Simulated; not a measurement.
## TiTe2 monolayer (2H): heat capacity C_V against temperature, fitted and tested on a withheld row

System: TiTe2 monolayer (2H), 1 Ti and 2 Te in the cell. Cell as run: a = 3.610, b = 3.610, c = 31.000 Å, angles 90.0, 90.0, 120.0°, 3 atoms. From the study “TiTe2 monolayer (2H): from the cell to its phonons”.

Method: DFT LDA, scalar-relativistic, plane waves, PAW; PAW set soft_1. Settings shared by all rows: cutoff 420 eV, 20×20×1 k-mesh, 4×4×1 q-mesh, Methfessel-Paxton occupations, smearing width 0.2 eV, PAW set soft 1. Values taken over the cell's volume include its vacuum. The program's warnings: symmetry narrowed by fft grid. In a sheet or slab the interpolated bending branch near Γ is rough, since the rotational sum rule isn't imposed. Spin-orbit coupling is left out, which can matter for the heavy elements here. The starting cell was built on a prototype and not taken from a measurement. These are harmonic frequencies at zero temperature: anharmonic shifts, linewidths and thermal expansion are left out.

Harmonic thermodynamic functions per atom, from the density of states. Interpolated from a 4×4×1 q mesh.

Results; the value marked ? is withheld:

```tsv
temperature (K)	heat capacity C_V (J/mol-atom/K)
0	0.00
100	18.26
200	22.76
300	?
400	24.34
500	24.55
600	24.66
700	24.73
800	24.77
900	24.80
1000	24.83
```

Fit the rows given and predict the heat capacity C_V at temperature = 300 K.

**Law.** At high temperature the harmonic heat capacity approaches 3R as C_V = 3R (1 − Θ²/20T² + b/T⁴), a parabola in 1/T², with Θ the second-moment Debye temperature. Only rows above 0.85 × 3R are used. In symbols, C_V = c0 + c1 w + c2 w², w = 10⁴/T², with heat capacity C_V in J/mol-atom/K.

**Fit.** Least squares on 8 rows gives c0 = 24.9202, c1 = -9.4613 and c2 = 3.2814.

```tsv
temperature (K)	w	computed	fit	computed − fit
200	0.25	22.76	22.760	0.000
400	0.0625	24.34	24.342	-0.002
500	0.04	24.55	24.547	0.003
600	0.027778	24.66	24.660	0.000
700	0.020408	24.73	24.728	0.002
800	0.015625	24.77	24.773	-0.003
900	0.012346	24.80	24.804	-0.004
1000	0.01	24.83	24.826	0.004
```

The intercept, 24.92, stands against 3R = 24.94 J/(mol K). From the linear term, Θ = √(−20 × 10⁴ c1 / c0) = 276 K.

**Prediction.** At temperature = 300 K, w = 0.11111, so the law predicts 23.909 J/mol-atom/K. The computed value is 23.91 J/mol-atom/K, within one unit of its last digit of the prediction. The row lies between fitted rows, so this is an interpolation. The miss is of the size of the rounding of the printed values.

Run time: 25 min on 4 threads of Arm Neoverse V1, shared host (DFPT phonons, LDA, TiTe2, 3 atoms, k-mesh 20×20×1, cutoff 420 eV, q-mesh 4×4×1).

[Logs are printed without paths, hosts, clocks, repeated set-up lines and the standing remarks that a program may print on its own settings, such as how far it seeks lower states.]

[Hosts, paths, dates, database ids (printed as entryN), source tags and the programs' standing remarks are cut or masked in the printed files.]
